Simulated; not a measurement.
# Ru(0001) with 2 layers of random Ru-Re, 2x2: scattering by chemical disorder, part 2 of 2

How strongly does chemical disorder scatter in Ru(0001) with 2 layers of random Ru-Re, 2x2?

unnamed code; plane-wave DFT, PBE, PAW files; ballistic transport by layer matching (Landauer), zero bias; PAW set soft_1.

So far. Step 3 (With 6 alloy layers): Over the solved energies the transmission per spin lies between 4.03 and 4.12, out of 5.5 channels of the lead on average (up to 6.06).

**4. With 10 alloy layers**

In 10 layers a share of 0.25 of the sites is given to Re at random. A fresh draw is used; the growth of the resistance with length is what counts.

System of this step: Ru(0001) with 10 layers of random Ru-Re, 2x2. The cell holds 80 atoms: 70 Ru and 10 Re. Cell: a = 5.412 Å, b = 5.412 Å, c = 42.819 Å, α = 90.0°, β = 90.0°, γ = 120.0°. It derives from Ru. Regions: lead, 40 atoms (40 Ru); scattering region, 40 atoms (30 Ru and 10 Re). The structure is stacked along c, and the current runs across the ab planes.

Contents of input.yaml:

```yaml
crystal:
  lattice:
    - [5.4116, 0.0, 0.0]
    - [-2.7058, 4.6865830751, 0.0]
    - [0.0, 0.0, 42.819]
  atoms:
    - { symbol: Ru, position: [0.1666666667, 0.3333333333, 0.025] }
    - { symbol: Ru, position: [0.1666666667, 0.8333333333, 0.025] }
    - { symbol: Ru, position: [0.6666666667, 0.3333333333, 0.025] }
    - { symbol: Ru, position: [0.6666666667, 0.8333333333, 0.025] }
    - { symbol: Ru, position: [0.3333333333, 0.1666666667, 0.075] }
    - { symbol: Ru, position: [0.3333333333, 0.6666666667, 0.075] }
    - { symbol: Ru, position: [0.8333333333, 0.1666666667, 0.075] }
    - { symbol: Ru, position: [0.8333333333, 0.6666666667, 0.075] }
    - { symbol: Ru, position: [0.1666666667, 0.3333333333, 0.125] }
    - { symbol: Ru, position: [0.1666666667, 0.8333333333, 0.125] }
    - { symbol: Ru, position: [0.6666666667, 0.3333333333, 0.125] }
    - { symbol: Ru, position: [0.6666666667, 0.8333333333, 0.125] }
    - { symbol: Ru, position: [0.3333333333, 0.1666666667, 0.175] }
    - { symbol: Ru, position: [0.3333333333, 0.6666666667, 0.175] }
    - { symbol: Ru, position: [0.8333333333, 0.1666666667, 0.175] }
    - { symbol: Ru, position: [0.8333333333, 0.6666666667, 0.175] }
    - { symbol: Ru, position: [0.1666666667, 0.3333333333, 0.225] }
    - { symbol: Ru, position: [0.1666666667, 0.8333333333, 0.225] }
    - { symbol: Ru, position: [0.6666666667, 0.3333333333, 0.225] }
    - { symbol: Ru, position: [0.6666666667, 0.8333333333, 0.225] }
    - { symbol: Ru, position: [0.3333333333, 0.1666666667, 0.275] }
    - { symbol: Ru, position: [0.3333333333, 0.6666666667, 0.275] }
    - { symbol: Ru, position: [0.8333333333, 0.1666666667, 0.275] }
    - { symbol: Ru, position: [0.8333333333, 0.6666666667, 0.275] }
    - { symbol: Ru, position: [0.1666666667, 0.3333333333, 0.325] }
    - { symbol: Ru, position: [0.1666666667, 0.8333333333, 0.325] }
    - { symbol: Re, position: [0.6666666667, 0.3333333333, 0.325] }
    - { symbol: Ru, position: [0.6666666667, 0.8333333333, 0.325] }
    - { symbol: Re, position: [0.3333333333, 0.1666666667, 0.375] }
    - { symbol: Ru, position: [0.3333333333, 0.6666666667, 0.375] }
    - { symbol: Ru, position: [0.8333333333, 0.1666666667, 0.375] }
    - { symbol: Ru, position: [0.8333333333, 0.6666666667, 0.375] }
    - { symbol: Ru, position: [0.1666666667, 0.3333333333, 0.425] }
    - { symbol: Re, position: [0.1666666667, 0.8333333333, 0.425] }
    - { symbol: Ru, position: [0.6666666667, 0.3333333333, 0.425] }
    - { symbol: Ru, position: [0.6666666667, 0.8333333333, 0.425] }
    - { symbol: Ru, position: [0.3333333333, 0.1666666667, 0.475] }
    - { symbol: Ru, position: [0.3333333333, 0.6666666667, 0.475] }
    - { symbol: Re, position: [0.8333333333, 0.1666666667, 0.475] }
    - { symbol: Re, position: [0.8333333333, 0.6666666667, 0.475] }
    - { symbol: Ru, position: [0.1666666667, 0.3333333333, 0.525] }
    - { symbol: Ru, position: [0.1666666667, 0.8333333333, 0.525] }
    - { symbol: Re, position: [0.6666666667, 0.3333333333, 0.525] }
    - { symbol: Ru, position: [0.6666666667, 0.8333333333, 0.525] }
    - { symbol: Ru, position: [0.3333333333, 0.1666666667, 0.575] }
    - { symbol: Ru, position: [0.3333333333, 0.6666666667, 0.575] }
    - { symbol: Ru, position: [0.8333333333, 0.1666666667, 0.575] }
    - { symbol: Ru, position: [0.8333333333, 0.6666666667, 0.575] }
    - { symbol: Ru, position: [0.1666666667, 0.3333333333, 0.625] }
    - { symbol: Ru, position: [0.1666666667, 0.8333333333, 0.625] }
    - { symbol: Re, position: [0.6666666667, 0.3333333333, 0.625] }
    - { symbol: Ru, position: [0.6666666667, 0.8333333333, 0.625] }
    - { symbol: Re, position: [0.3333333333, 0.1666666667, 0.675] }
    - { symbol: Ru, position: [0.3333333333, 0.6666666667, 0.675] }
    - { symbol: Re, position: [0.8333333333, 0.1666666667, 0.675] }
    - { symbol: Ru, position: [0.8333333333, 0.6666666667, 0.675] }
    - { symbol: Ru, position: [0.1666666667, 0.3333333333, 0.725] }
    - { symbol: Ru, position: [0.1666666667, 0.8333333333, 0.725] }
    - { symbol: Ru, position: [0.6666666667, 0.3333333333, 0.725] }
    - { symbol: Re, position: [0.6666666667, 0.8333333333, 0.725] }
    - { symbol: Ru, position: [0.3333333333, 0.1666666667, 0.775] }
    - { symbol: Ru, position: [0.3333333333, 0.6666666667, 0.775] }
    - { symbol: Ru, position: [0.8333333333, 0.1666666667, 0.775] }
    - { symbol: Ru, position: [0.8333333333, 0.6666666667, 0.775] }
    - { symbol: Ru, position: [0.1666666667, 0.3333333333, 0.825] }
    - { symbol: Ru, position: [0.1666666667, 0.8333333333, 0.825] }
    - { symbol: Ru, position: [0.6666666667, 0.3333333333, 0.825] }
    - { symbol: Ru, position: [0.6666666667, 0.8333333333, 0.825] }
    - { symbol: Ru, position: [0.3333333333, 0.1666666667, 0.875] }
    - { symbol: Ru, position: [0.3333333333, 0.6666666667, 0.875] }
    - { symbol: Ru, position: [0.8333333333, 0.1666666667, 0.875] }
    - { symbol: Ru, position: [0.8333333333, 0.6666666667, 0.875] }
    - { symbol: Ru, position: [0.1666666667, 0.3333333333, 0.925] }
    - { symbol: Ru, position: [0.1666666667, 0.8333333333, 0.925] }
    - { symbol: Ru, position: [0.6666666667, 0.3333333333, 0.925] }
    - { symbol: Ru, position: [0.6666666667, 0.8333333333, 0.925] }
    - { symbol: Ru, position: [0.3333333333, 0.1666666667, 0.975] }
    - { symbol: Ru, position: [0.3333333333, 0.6666666667, 0.975] }
    - { symbol: Ru, position: [0.8333333333, 0.1666666667, 0.975] }
    - { symbol: Ru, position: [0.8333333333, 0.6666666667, 0.975] }
kpoints:
  mp_grid: { grid: [5, 5, 1] }
hamiltonian:
  xc: pbe
  pseudopotentials: { kind: paw, paw: { folder: soft_1 } }
scf:
  occupations: { method: fermi_dirac, width: 0.1 }
output:
  transmission:
    leads: [[0, 8]]
    kmesh: [10, 10]
    e_range: [-0.05, 0.05]
    de: 0.05
  write_potential: true
  write_density: true
  volumetric_format: npy
```

Started as:

```bash
$ dft run input.yaml --threads 4 --pin off --max-ram 15360MiB --backend cpu --events-out ev --progress --plain --runs-dir out
```

Numbers of over 12 decimals in the logs are rounded to 6 here.

The program printed:

```text
[...]
Crystal: 80 atoms, lattice volume = 1085.972 Å³
Basis set: ecut = 420 eV, 21185 PW (Γ)
Bands: 762, of which v1, the nominal top of the filled ones, is band 635 counted from 1 (634 counted from 0)
Symmetry: 1 space group operations
[...]
k-points: 13 of 25 (time reversal used)
[...]
SCF iter   1: F=—  HF=-520293.651333 eV  |F-HF|=—  |Δ(HF+E_count)|=         —  Δρ=1.63e-1  dr2=1.59e3  ethr=3.10e-3  ⟨swp⟩=5.0  Hψ=31579  notcnv=0
[...]
SCF iter  11: F=-520206.370774 eV  HF=-520206.370774 eV  |F-HF|=2.40e-8  |Δ(HF+E_count)|=   7.80e-9  Δρ=2.89e-7  dr2=2.43e-8  ethr=7.87e-12  ⟨swp⟩=8.0  Hψ=21575  notcnv=0
SCF 1 converged in 11 iterations: F = -520206.370774 eV  dr2 = 2.43e-8
[...]
transmission: 417 of 4160 steps passed
transmission: 832 of 4160 steps passed
[...]
transmission: 4160 of 4160 steps passed
SCF converged after 11 iterations
Free energy (F): -520206.370774 eV
[...]
Internal energy: -520204.103418 eV  (E = F + TS)
E sigma→0 (E₀):  -520205.237096 eV
Entropy (-TS):   -2.267356 eV (-28.342 meV/atom)
Fermi energy:    23.760267 eV
[...]
--- Band table (eV; the first three rows and the last of 13) ---
  k-point 0: bands = [... 631 lower, 24.5025, 24.5833, 24.5924, 24.7405, 24.7447, 24.7729, 24.8004, 24.8797, ... 123 higher]
  k-point 1: bands = [... 631 lower, 24.0979, 24.1179, 24.1332, 24.1485, 24.1641, 24.1813, 24.2054, 24.2177, ... 123 higher]
  k-point 2: bands = [... 631 lower, 23.4271, 23.4719, 23.5195, 23.5856, 23.6433, 23.6778, 23.6873, 23.7110, ... 123 higher]
  k-point 12: bands = [... 631 lower, 23.6301, 23.6558, 23.6711, 23.6899, 23.7097, 23.7286, 23.8096, 23.8262, ... 123 higher]
--- Transmission ---
  basis      : 223 plane waves across, 80 finite elements along
  points     : 52, standing for a mesh of 10 x 10
[...]
channels       : 5.280000e0 a spin
[...]
junction   : crystal 0 to crystal 0, 1.44 to 39.98 Å
    transmission   : 3.789801e0 a spin
[...]
```

Elapsed: 12 min, on 4 threads of Intel Xeon 6975P-C (Granite Rapids), shared host; peak memory 8.5 GiB.

This step gave:

| Property | Result |
| --- | --- |
| free energy | -520206.3708 eV |
| energy at zero smearing | -520205.2371 eV |
| Fermi energy | 23.76 eV |
| transmission per spin nearest the Fermi level | 3.790 |
| step of the lead's potential | 5.8 meV |

Per spin. Table of transmission, zone mean by energy, zero at the Fermi level:

```tsv
energy (eV)	transmission, zone mean
-0.0500	3.73
0.0000	3.79
0.0500	3.77
```

Over the solved energies the transmission per spin lies between 3.73 and 3.79, out of 5.45 channels of the lead on average (up to 5.92).

**5. The fit**

This step: plane-wave DFT, PBE, PAW files; ballistic transport by layer matching (Landauer), zero bias; residual resistivity from the slope of the area resistance, atoms on the host's lattice; PAW set soft_1.

This step gave:

- resistivity: 10.87 µΩ cm
- intercept: 0.04787 fΩ m²
- scatter about the fit: 0.01537 fΩ m²

Resistance, by row:

```tsv
run	length (Å)	T	channels N	RA (fΩ m²)
n2	4.282	4.684	5.32	0.08356
n6	12.85	4.069	5.5	0.2093
n10	21.41	3.762	5.453	0.2698
```

The area resistance by length of the alloy:

```tsv
length of the alloy (Å)	area resistance (fΩ m²)
4.28	0.0836
12.85	0.209
21.41	0.270
```

The area resistance goes from 0.084 to 0.27 fΩ m² between 4.3 and 21.4 Å, a slope of 11 µΩ cm.

By hand from the end points: (0.2698 − 0.08356) fΩ m² / (21.41 − 4.28) Å = 11 µΩ cm, since 1 fΩ m² per Å is 1000 µΩ cm.

**6. Summary of results**

```json
{
  "resistivity from the slope": "10.9 µΩ cm",
  "area resistance over 4.28 Å": "0.0836 fΩ m²",
  "area resistance over 12.8 Å": "0.209 fΩ m²",
  "area resistance over 21.4 Å": "0.270 fΩ m²"
}
```

**Reading.** The slope gives 11 µΩ cm. The points scatter by 0.015 fΩ m² about the line, with one random draw a length in a 2x2 cell, so the slope is a rough value. The lead's own channel count moves between the runs (5.32, 5.5 and 5.45), which shifts RA and the slope too. Read with a model of isotropic scattering on a spherical Fermi surface and the lead's 1.6×10¹⁵ S/m², this slope means a mean free path near 47 Å; over these lengths the model's slope is 1.10 times its bulk resistivity, which would be 9.9 µΩ cm. The draw over the shortest length came out nearly ordered, with 8 symmetry operations, so that point is a poor sample of a random alloy. The atoms sit on the host's lattice, so scattering by size misfit is left out. Spin-orbit coupling is left out, which matters for Re.

[Logs are printed without paths, hosts, clocks, repeated set-up lines and the standing remarks that a program may print on its own settings, such as how far it seeks lower states.]

[Hosts, paths, dates, database ids (printed as entryN), source tags and the programs' standing remarks are cut or masked in the printed files.]
